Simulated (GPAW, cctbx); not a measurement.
## Reading charge transfer from structure factors

KMnF3, Pm-3m (no. 221), a = 4.2431 Å, b = 4.2431 Å, c = 4.2431 Å, α = 90.00°, β = 90.00°, γ = 90.00°.

| atom | mult. | x | y | z |
| --- | --- | --- | --- | --- |
| Mn1 | 1 | 1/2 | 1/2 | 1/2 |
| K1 | 1 | 0 | 0 | 0 |
| F1 | 3 | 0 | 1/2 | 1/2 |

The structure was built from the perovskite structure type, with a starting volume within about 10 % of a database entry's, and then relaxed; it need not be the stable form.

Absolute values of the static structure factors of the conventional cell from DFT (PBE, GPAW) against free spherical atoms, in electrons:

| hkl | d (Å) | free atoms | crystal |
| --- | --- | --- | --- |
| 010 | 4.243 | 13.77 | 14.00 |
| 011 | 3.000 | 27.63 | 27.44 |
| 111 | 2.450 | 14.59 | 15.14 |
| 020 | 2.122 | 48.57 | 49.24 |
| 021 | 1.898 | 10.53 | 10.79 |
| 121 | 1.732 | 22.14 | 22.22 |
| 022 | 1.500 | 38.71 | 38.88 |
| 122 | 1.414 | 8.66 | 8.75 |
| 030 | 1.414 | 8.66 | 8.81 |
| 031 | 1.342 | 19.16 | 19.25 |

**Question.** Which way does charge move, and which reflections show it best?

Project each element's phase sum on the total phase. |F| rises if density moves to atoms that scatter in phase and falls if it moves to atoms that scatter against it; the rule is for low angles, since changes of shape take over beyond. Where all elements are in phase the terms compete, and the compactness of the donor's and the acceptor's density matters too.

| hkl | Mn in phase | K in phase | F in phase | change (e) | (%) |
| --- | --- | --- | --- | --- | --- |
| 010 | +1.0 | -1.0 | +1.0 | +0.23 | +1.7 |
| 011 | +1.0 | +1.0 | -1.0 | -0.18 | -0.7 |
| 111 | -1.0 | +1.0 | +3.0 | +0.55 | +3.7 |
| 020 | +1.0 | +1.0 | +3.0 | +0.67 | +1.4 |
| 021 | +1.0 | -1.0 | +1.0 | +0.27 | +2.5 |
| 121 | +1.0 | +1.0 | -1.0 | +0.08 | +0.4 |
| 022 | +1.0 | +1.0 | +3.0 | +0.17 | +0.4 |
| 122 | +1.0 | -1.0 | +1.0 | +0.10 | +1.1 |

Low-angle reflections that set elements apart and change by more than 0.05 e: 010, 011, 111, 021 and 121. The signs fit a gain of density on F and a loss on Mn and K, apart from 121. The best witness is 111, +3.7 %, where F enters with +3.0. The real-space density agrees: Voronoi charges Mn +0.23, K +0.23, F -0.15 e. The shortest bond, Mn–F, has Δρ = 0.00 e/Å³ at its midpoint. Limits: a ferromagnetic start is the only order tried, and the real ground state may be antiferromagnetic or insulating; no Hubbard U on Mn.

What the underlying runs cost (KMnF3), on shared hosts:

| program | run | level | atoms | k-mesh | cutoff | hardware | wall time |
| --- | --- | --- | --- | --- | --- | --- | --- |
| GPAW | relaxation | PBE, spin-polarised | 5 | 3×3×3 | 900 eV | 4 MPI ranks of Intel Xeon Platinum 8488C (Sapphire Rapids) | 50 s |
| GPAW | SCF and density | PBE, spin-polarised | 5 | 5×5×5 | 550 eV | 4 MPI ranks of Intel Xeon Platinum 8488C (Sapphire Rapids) | 13 s |
| cctbx | structure factors | – | – | – | – | 1 thread of Intel Xeon Platinum 8488C (Sapphire Rapids) | 0.37 s |

Each time is that of one step. Some steps read the files of earlier runs, which need not all be listed here.
